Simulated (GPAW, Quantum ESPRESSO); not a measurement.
# SnSe (Fm-3m): the Sn K absorption edge, part 3 of 4

Do two independent programs agree on the Sn K edge of SnSe (Fm-3m)? The same cell and functional are run with XSpectra and with GPAW.

Quantum ESPRESSO 7.5 and GPAW 26.7.0; core-hole supercells, plane-wave PAW LDA.

So far. Step 3 (Spectrum without a core hole, Sn atom 1 (Quantum …): Main maxima below 30 eV (height): 3.5 eV (1.13) and 26.3 eV (1.15). A K edge sees empty p states on the absorber. Step 7 (Spectrum with FCH, Sn atom 1 (Quantum ESPRESSO)): Main maxima below 30 eV (height): 2.3 eV (1.18) and 25.7 eV (1.14). 

### 8. Supercell with XCH, Sn atom 1 (Quantum ESPRESSO)

Level of this step: plane-wave PAW DFT, LDA, scalar-relativistic, self-consistent field (Quantum ESPRESSO).

The holes are 7.4 Å apart. The excited electron is kept in the cell, where it fills the lowest empty states and screens the hole.

Changed against the first core-hole run: core hole to XCH.

scf.in

```
&control
   calculation='scf', prefix='x', pseudo_dir='../pp', outdir='tmp', tprnfor=.true.
/
&system
   ibrav=0, nat=12, ntyp=3, nbnd=75
   ecutwfc=47, ecutrho=280
   occupations='smearing', smearing='gaussian', degauss=0.003
/
&electrons
   conv_thr=1.2e-07, electron_maxstep=120
   mixing_beta=0.5
/
ATOMIC_SPECIES
Sn0 1.0 Sn.lda-dn-kjpaw-1sch.UPF
Sn 1.0 Sn.lda-dn-kjpaw.UPF
Se 1.0 Se.lda-n-kjpaw.UPF
CELL_PARAMETERS angstrom
  3.01000000 6.02000000 3.01000000
  6.02000000 -3.01000000 -3.01000000
  -3.01000000 6.02000000 -3.01000000
ATOMIC_POSITIONS crystal
Sn0  0.00000000 0.00000000 0.00000000
Sn   0.50000000 0.33333333 0.16666667
Sn   0.00000000 0.66666667 0.33333333
Sn   0.00000000 0.33333333 0.66666667
Sn   0.50000000 0.66666667 0.83333333
Sn   0.50000000 0.00000000 0.50000000
Se   0.75000000 0.00000000 0.75000000
Se   0.25000000 0.33333333 0.91666667
Se   0.75000000 0.66666667 0.08333333
Se   0.75000000 0.33333333 0.41666667
Se   0.25000000 0.66666667 0.58333333
Se   0.25000000 0.00000000 0.25000000
K_POINTS automatic
3 3 3 0 0 0
```

On the command line:

```
OMP_NUM_THREADS=1 mpirun --oversubscribe --bind-to none -np 4 pw.x -nk 4 -in scf.in > scf.out
```

Numbers of over 12 decimals in the logs are rounded to 6 here.

The log of the run:

```text
     [... banner and references ...]
[banner, memory and clock lines left out]
using ibrav=0 with symmetry is DISCOURAGED, use correct ibrav instead

     G-vector sticks info

     bravais-lattice index     =            0
     lattice parameter (alat)  =      13.9329  a.u.
     unit-cell volume          =    2208.3979 (a.u.)^3
     number of atoms/cell      =           12
     number of atomic types    =            3
     number of electrons       =       121.00
     number of Kohn-Sham states=           75
     kinetic-energy cutoff     =      47.0000  Ry
     charge density cutoff     =     280.0000  Ry
     scf convergence threshold =      1.2E-07
     mixing beta               =       0.5000
     number of iterations used =            8  plain     mixing
     Exchange-correlation= SLA  PZ   NOGX NOGC
                           (   1   1   0   0   0   0   0)

     celldm(1)=  13.932883  celldm(2)=   0.000000  celldm(3)=   0.000000
     celldm(4)=   0.000000  celldm(5)=   0.000000  celldm(6)=   0.000000

     crystal axes: (cart. coord. in units of alat)
               a(1) = (   0.408248   0.816497   0.408248 )
               a(2) = (   0.816497  -0.408248  -0.408248 )
               a(3) = (  -0.408248   0.816497  -0.408248 )

     reciprocal axes: (cart. coord. in units 2 pi/alat)
               b(1) = (  0.612372  0.612372  0.612372 )
               b(2) = (  0.816497 -0.000000 -0.816497 )
               b(3) = ( -0.204124  0.612372 -1.020621 )

     PseudoPot. #1 for Sn:     Pseudo is Projector augmented-wave + core cor, Zval = 15.0

     PseudoPot. #2 for Sn:     Pseudo is Projector augmented-wave + core cor, Zval = 14.0

[...]
iteration #  9     ecut=    47.00 Ry     beta= 0.50
     Davidson diagonalization with overlap
     ethr =  6.43E-10,  avg # of iterations =  2.0

     End of self-consistent calculation

          k = 0.0000 0.0000 0.0000 ( 11997 PWs)   bands (ev):

   -21.8615 -21.8600 -21.8259 -21.8156 -21.8067 -13.6700 -13.6695 -13.6643
   -13.6618 -13.6530 -13.6518 -13.6490 -13.6472 -13.6470 -13.6444 -13.6412
   -13.6400 -13.6382 -13.6371 -13.6289 -13.6277 -13.6252 -13.6239 -13.6216
[...]
5.8428   6.7746   6.9347   7.4670   8.1400   8.2663   8.6430   8.9035
     8.9793  10.0225  10.0568  10.2468  10.5500  11.4550  11.6528  11.7545
    11.7614  11.9519  12.2017

     [... bands of 9 further k-points ...]

     the Fermi energy is     8.3001 ev

!    total energy              =   -3678.52993072 Ry
     total all-electron energy =   -101035.046407 Ry
     estimated scf accuracy    <       0.00000007 Ry
     smearing contrib. (-TS)   =      -0.00054999 Ry
     internal energy E=F+TS    =   -3678.52938072 Ry

     The total energy is F=E-TS. E is the sum of the following terms:
     one-electron contribution =    -384.16407737 Ry
     hartree contribution      =     271.91970145 Ry
     xc contribution           =    -324.22569062 Ry
     ewald contribution        =    -670.22149489 Ry
     one-center paw contrib.   =   -2571.83781929 Ry

     convergence has been achieved in   9 iterations

     Forces acting on atoms (cartesian axes, Ry/au):

     atom    1 type  1   force =     0.00000000    0.00000000    0.00000000
     atom    2 type  2   force =    -0.00201841    0.00000000    0.00201841
     atom    3 type  2   force =     0.00066931   -0.00000000   -0.00066931
[...]
atom   11 type  3   force =    -0.00004930    0.00080493   -0.00763836
     atom   12 type  3   force =     0.00172094   -0.00211084    0.00172094

     Total force =     0.016578     Total SCF correction =     0.000659

     XML data file, charge density, pseudopotentials, collected wavefunctions
```

Run time: 69 s. Hardware: 4 MPI ranks of Arm Neoverse V1, shared host; peak memory 0.38 GiB.

Energy with the hole: -1374651.836 eV, cores included.

### 9. Excitation energy, Sn atom 1 (Quantum ESPRESSO)

With the excited electron kept in the cell the system stays neutral, and the energy difference is an excitation energy by itself. In a small cell that electron takes up a good share of the lowest empty band, or all of one, which shifts the value from the true onset.

The total-energy difference is 29291.6 eV, raw.

### 10. Ground state of the crystal (GPAW)

The second program starts from its own ground state, on the same cell and functional.

scf.py

```python
import numpy as np
from ase import Atoms
from ase.parallel import parprint, paropen
from gpaw import GPAW, PW, FermiDirac, Mixer, MixerDif, setup_paths
from gpaw.test import gen
setup_paths.insert(0, '.')
gen('Sn', name='nch1s', xcname='LDA', corehole=(1, 0, 0), write_xml=True)
from gpaw.mpi import world
world.barrier()

atoms = Atoms('SnSe',
    cell=[[0, 3.01, 3.01],
     [3.01, 0, 3.01],
     [3.01, 3.01, 0]],
    scaled_positions=[[0, 0, 0],
     [0.5, 0.5, 0.5]],
    pbc=True)
atoms.calc = calc = GPAW(legacy_gpaw=True, mode=PW(500, force_complex_dtype=True), xc='LDA', setups={0: 'nch1s'},
    kpts={'size': (7, 7, 7), 'gamma': True}, occupations=FermiDirac(0.05),
    charge=0, mixer=Mixer(0.1, 5, 50), maxiter=150,
    convergence={'density': 0.0001, 'eigenstates': 1e-6}, txt='scf.txt')
energy = atoms.get_potential_energy() + calc.get_reference_energy()
ef = calc.get_fermi_level()
out = dict(energy=energy, fermi=ef, forces=atoms.get_forces().tolist())
parprint(f'all-electron energy {energy:.4f} eV, Fermi level {ef:.4f} eV')
ev = np.array([[calc.get_eigenvalues(k, s) for k in range(len(calc.get_ibz_k_points()))] for s in range(calc.get_number_of_spins())])
out['homo'], out['lumo'], out['counts'] = ev[ev < ef].max(), ev[ev > ef].min(), sorted(set((ev < ef).sum((0, 2)).tolist()))
out['filled'] = (ev[:, 0] < ef).sum(1).tolist()
import json
with paropen('out.json', 'w') as f:
    json.dump(out, f)
```

On the command line:

```
OMP_NUM_THREADS=1 mpirun -n 4 gpaw python scf.py
```

The log of the run:

```text
Input parameters:
  convergence: {density: 0.0001,
                eigenstates: 1e-06}
  kpts: {gamma: True,
         size: (7, 7, 7)}
  maxiter: 150
  mixer: {backend: pulay,
          beta: 0.1,
          method: separate,
          nmaxold: 5,
          weight: 50}
  mode: {ecut: 500.0,
         force_complex_dtype: True,
         name: pw}
  occupations: {fixmagmom: False,
                name: fermi-dirac,
[...]
*s    :     0.603157
5p(2) :    -0.142200     1.024228
*p    :     0.857800
4d(10):    -0.952163     0.215312
*d    :     0.047837
--------------------------------

Diagonalizing with gridspacing h=0.050

state   all-electron     PAW
-------------------------------
5s:      -0.396843    -0.397377
5p:      -0.142200    -0.142842
4d:      -0.952163    -0.953074
*f:                    0.066259
-------------------------------
all-electron energy -233892.4519 eV, Fermi level 5.9560 eV
[key lines of the parts left out:]
Converged after 9 iterations.
Dipole moment: (0.000000, 0.000000, 0.000000) |e|*Ang
Free energy:     -9.691446
Fermi level: 5.95600
```

The mesh shows a gap of 0.73 eV, so the hole is first treated in a charged cell, without the excited electron.

### 11. Spectrum without a core hole, Sn atom 1 (GPAW)

Without a hole the spectrum is the empty density of states of the right symmetry on the absorber, weighted by matrix elements. It needs only the small cell and serves as the baseline. The data set with a hole of occupation 0 only carries the core orbital.

xas.py

```python
import numpy as np
from ase import Atoms
from ase.parallel import parprint, paropen
from gpaw import GPAW, PW, FermiDirac, Mixer, MixerDif, setup_paths
from gpaw.test import gen
setup_paths.insert(0, '.')
gen('Sn', name='nch1s', xcname='LDA', corehole=(1, 0, 0), write_xml=True)
from gpaw.mpi import world
world.barrier()

atoms = Atoms('SnSe',
    cell=[[0, 3.01, 3.01],
     [3.01, 0, 3.01],
     [3.01, 3.01, 0]],
    scaled_positions=[[0, 0, 0],
     [0.5, 0.5, 0.5]],
    pbc=True)
atoms.calc = calc = GPAW(legacy_gpaw=True, mode=PW(500, force_complex_dtype=True), xc='LDA', setups={0: 'nch1s'},
    kpts={'size': (7, 7, 7), 'gamma': True}, occupations=FermiDirac(0.02),
    charge=0, mixer=Mixer(0.1, 5, 50), maxiter=150,
    convergence={'density': 0.0001, 'eigenstates': 1e-6}, txt='scf.txt')
energy = atoms.get_potential_energy() + calc.get_reference_energy()
ef = calc.get_fermi_level()
out = dict(energy=energy, fermi=ef, forces=atoms.get_forces().tolist())
parprint(f'all-electron energy {energy:.4f} eV, Fermi level {ef:.4f} eV')
ev = np.array([[calc.get_eigenvalues(k, s) for k in range(len(calc.get_ibz_k_points()))] for s in range(calc.get_number_of_spins())])
out['homo'], out['lumo'], out['counts'] = ev[ev < ef].max(), ev[ev > ef].min(), sorted(set((ev < ef).sum((0, 2)).tolist()))
out['filled'] = (ev[:, 0] < ef).sum(1).tolist()

from ase.units import Ha
from gpaw.xas import dipole_matrix_elements
nb = int(calc.get_number_of_electrons() / 2) + 36
top = nb
nscf = calc.fixed_density(kpts={'size': (7, 7, 7), 'gamma': True},
    convergence={'eigenstates': 1.0}, txt='nscf.txt')
nscf.diagonalize_full_hamiltonian(nbands=nb)
cell = atoms.cell.array
ops = [cell.T @ U.T @ np.linalg.inv(cell.T) for U in nscf.wfs.kd.symmetry.op_scc]
filled = [10]  # bands filled in the ground state, by spin
E = np.arange(-25, 34, 0.1)
fwhm = np.interp(E, [4, 25], [8.49, 8.49])
Y, X, zero, highest = 0, 0, 1e9, 1e9
for spin in range(nscf.get_number_of_spins()):
    wfs = nscf.wfs
    mine = wfs.bd.get_slice()  # this rank's bands
    A = dipole_matrix_elements(wfs.setups[0])
    eps = np.zeros((wfs.kd.nibzkpts, nb))
    d = np.zeros((3, A.shape[1], wfs.kd.nibzkpts, nb), complex)
    for kpt in wfs.kpt_u:
        if kpt.s == spin and 0 in kpt.P_ani:
            eps[kpt.k, mine] = kpt.eps_n * Ha
            d[:, :, kpt.k, mine] = (kpt.weight * wfs.nspins / 2) ** 0.5 * np.inner(A, kpt.P_ani[0])
    world.sum(eps)
    world.sum(d)
    T = np.einsum('amkn,bmkn->abkn', d, d.conj()).real
    T = sum(np.einsum('ai,ijkn,bj->abkn', R, T, R) for R in ops) / len(ops)
    empty = np.ones_like(eps, bool) & (np.arange(nb) >= filled[spin])
    zero, highest = min(zero, eps[empty].min()), min(highest, eps[:, top - 1].min())
    lines = [(eps, T, empty)] if spin == 0 else lines + [(eps, T, empty)]
for eps, T, empty in lines:
    f = np.einsum('aakn->akn', T).reshape(3, -1)
    x = eps.ravel() - zero
    w = np.interp(x, E, fwhm) / 2.35482
    g = np.exp(-0.5 * ((E[:, None] - x) / w) ** 2) / (w * (2 * np.pi) ** 0.5)
    Y = Y + (f * empty.ravel()) @ g.T
    X = X + (f * ~empty.ravel()) @ g.T
out.update(E=E.round(2).tolist(), xas=Y.tolist(), xes=X.tolist(), zero=zero, valid=highest - zero, nk=len(eps), nb=nb)
for i in range(0, len(E), 10):
    parprint(f'{E[i]:7.2f}', *(f'{v:10.3e}' for v in Y[:, i]))
import json
with paropen('out.json', 'w') as f:
    json.dump(out, f)
```

On the command line:

```
OMP_NUM_THREADS=1 mpirun -n 4 gpaw python xas.py
```

The log of the run:

```text
Input parameters:
  convergence: {density: 0.0001,
                eigenstates: 1e-06}
  kpts: {gamma: True,
         size: (7, 7, 7)}
  maxiter: 150
  mixer: {backend: pulay,
          beta: 0.1,
          method: separate,
          nmaxold: 5,
          weight: 50}
  mode: {ecut: 500.0,
         force_complex_dtype: True,
         name: pw}
  occupations: {fixmagmom: False,
                name: fermi-dirac,
[...]
*d    :     0.047837
--------------------------------

Diagonalizing with gridspacing h=0.050

state   all-electron     PAW
-------------------------------
5s:      -0.396843    -0.397377
5p:      -0.142200    -0.142842
4d:      -0.952163    -0.953074
*f:                    0.066259
-------------------------------
all-electron energy -233892.4519 eV, Fermi level 5.9557 eV
[...]
32.00  1.341e-08  1.341e-08  1.341e-08
  33.00  1.236e-08  1.236e-08  1.236e-08
[key lines of the parts left out:]
Converged after 9 iterations.
Dipole moment: (0.000000, 0.000000, 0.000000) |e|*Ang
Free energy:     -9.691436
Fermi level: 5.95574
```

The Sn K spectrum, Sn atom 1, no core hole (energy from the lowest empty level; intensity scaled to a mean of 1 over the first 20 eV):

```csv
E (eV),intensity
-2.0,0.64
-1.5,0.74
-1.0,0.84
-0.5,0.94
0.0,1.04
0.5,1.13
1.0,1.21
1.5,1.27
2.0,1.32
2.5,1.36
3.0,1.38
3.5,1.38
4.0,1.36
4.5,1.34
5.0,1.30
5.5,1.25
6.0,1.20
6.5,1.14
7.0,1.09
7.5,1.04
8.0,0.99
8.5,0.95
9.0,0.91
9.5,0.88
10.0,0.86
10.5,0.84
11.0,0.83
11.5,0.82
12.0,0.82
12.5,0.82
13.0,0.82
13.5,0.82
14.0,0.82
14.5,0.82
15.0,0.82
15.5,0.82
16.0,0.82
16.5,0.82
17.0,0.82
17.5,0.82
18.0,0.83
18.5,0.83
19.0,0.83
19.5,0.84
20.0,0.84
20.5,0.85
21.0,0.86
21.5,0.88
22.0,0.89
22.5,0.91
23.0,0.92
23.5,0.93
24.0,0.95
24.5,0.95
25.0,0.96
25.5,0.96
26.0,0.96
26.5,0.95
27.0,0.94
27.5,0.93
28.0,0.91
28.5,0.89
29.0,0.87
29.5,0.85
30.0,0.83
30.5,0.81
31.0,0.78
31.5,0.76
32.0,0.73
```

Main maxima below 28 eV (height): 3.2 eV (1.38) and 25.4 eV (0.96). 

The same matrix elements for filled bands give the Sn K emission of Sn atom 1 (ground-state approximation; energy from the lowest empty level, largest value 1):

```csv
E (eV),emission
-24.00,0.00
-23.25,0.00
-22.50,0.00
-21.75,0.00
-21.00,0.00
-20.25,0.00
-19.50,0.01
-18.75,0.01
-18.00,0.01
-17.25,0.02
-16.50,0.02
-15.75,0.03
-15.00,0.04
-14.25,0.05
-13.50,0.06
-12.75,0.08
-12.00,0.11
-11.25,0.15
-10.50,0.21
-9.75,0.28
-9.00,0.37
-8.25,0.48
-7.50,0.59
-6.75,0.71
-6.00,0.82
-5.25,0.91
-4.50,0.97
-3.75,1.00
-3.00,0.99
-2.25,0.95
-1.50,0.87
-0.75,0.77
0.00,0.66
0.75,0.54
1.50,0.42
2.25,0.32
3.00,0.24
```

Emission maxima: -3.6 eV (1.00).

### 12. Supercell without a hole, the energy reference (GPAW)

Total energies of two programs can't be mixed, so the cell and mesh of GPAW's hole run get a reference energy of their own.

scf.py: that of step 10 with these lines changed.

```diff
@@ -10,11 +10,21 @@
 
-atoms = Atoms('SnSe',
-    cell=[[0, 3.01, 3.01],
-     [3.01, 0, 3.01],
-     [3.01, 3.01, 0]],
+atoms = Atoms('Sn6Se6',
+    cell=[[3.01, 6.02, 3.01],
+     [6.02, -3.01, -3.01],
+     [-3.01, 6.02, -3.01]],
     scaled_positions=[[0, 0, 0],
-     [0.5, 0.5, 0.5]],
+     [0.5, 0.33333333, 0.16666667],
+     [0, 0.66666667, 0.33333333],
+     [0, 0.33333333, 0.66666667],
+     [0.5, 0.66666667, 0.83333333],
+     [0.5, 0, 0.5],
+     [0.75, 0, 0.75],
+     [0.25, 0.33333333, 0.91666667],
+     [0.75, 0.66666667, 0.08333333],
+     [0.75, 0.33333333, 0.41666667],
+     [0.25, 0.66666667, 0.58333333],
+     [0.25, 0, 0.25]],
     pbc=True)
 atoms.calc = calc = GPAW(legacy_gpaw=True, mode=PW(500, force_complex_dtype=True), xc='LDA', setups={0: 'nch1s'},
-    kpts={'size': (7, 7, 7), 'gamma': True}, occupations=FermiDirac(0.05),
+    kpts={'size': (3, 3, 3), 'gamma': True}, occupations=FermiDirac(0.02),
     charge=0, mixer=Mixer(0.1, 5, 50), maxiter=150,
```

On the command line:

```
OMP_NUM_THREADS=1 mpirun -n 4 gpaw python scf.py
```

The log of the run:

```text
Input parameters:
  convergence: {density: 0.0001,
                eigenstates: 1e-06}
  kpts: {gamma: True,
         size: (3, 3, 3)}
  maxiter: 150
  mixer: {backend: pulay,
          beta: 0.1,
          method: separate,
          nmaxold: 5,
          weight: 50}
  mode: {ecut: 500.0,
         force_complex_dtype: True,
         name: pw}
  occupations: {fixmagmom: False,
                name: fermi-dirac,
[...]
*s    :     0.603157
5p(2) :    -0.142200     1.024228
*p    :     0.857800
4d(10):    -0.952163     0.215312
*d    :     0.047837
--------------------------------

Diagonalizing with gridspacing h=0.050

state   all-electron     PAW
-------------------------------
5s:      -0.396843    -0.397377
5p:      -0.142200    -0.142842
4d:      -0.952163    -0.953074
*f:                    0.066259
-------------------------------
all-electron energy -1403354.7269 eV, Fermi level 5.8772 eV
[key lines of the parts left out:]
Converged after 9 iterations.
Dipole moment: (0.000000, -0.000000, -0.000000) |e|*Ang
Free energy:    -58.164160
Fermi level: 5.87724
```

Reference energy: -1403354.727 eV with the cores included.

(Continued in part 4 of 4.)

[Banner, clock and machine lines of the logs are left out without a mark of their own.]

[Logs are printed without paths, hosts, clocks, repeated set-up lines and the standing remarks that a program may print on its own settings, such as how far it seeks lower states.]

[Hosts, paths, dates, database ids (printed as entryN), source tags and the programs' standing remarks are cut or masked in the printed files.]

[Lists of maxima count a maximum above −3 eV only where it reaches 4 % of the highest in the window and stands out from its surroundings by 2 % of it (1.5 % where it reaches 55 %); shoulders and weaker maxima are passed over, and of the rest the first, up to two pre-edge ones and the few strongest are named.]
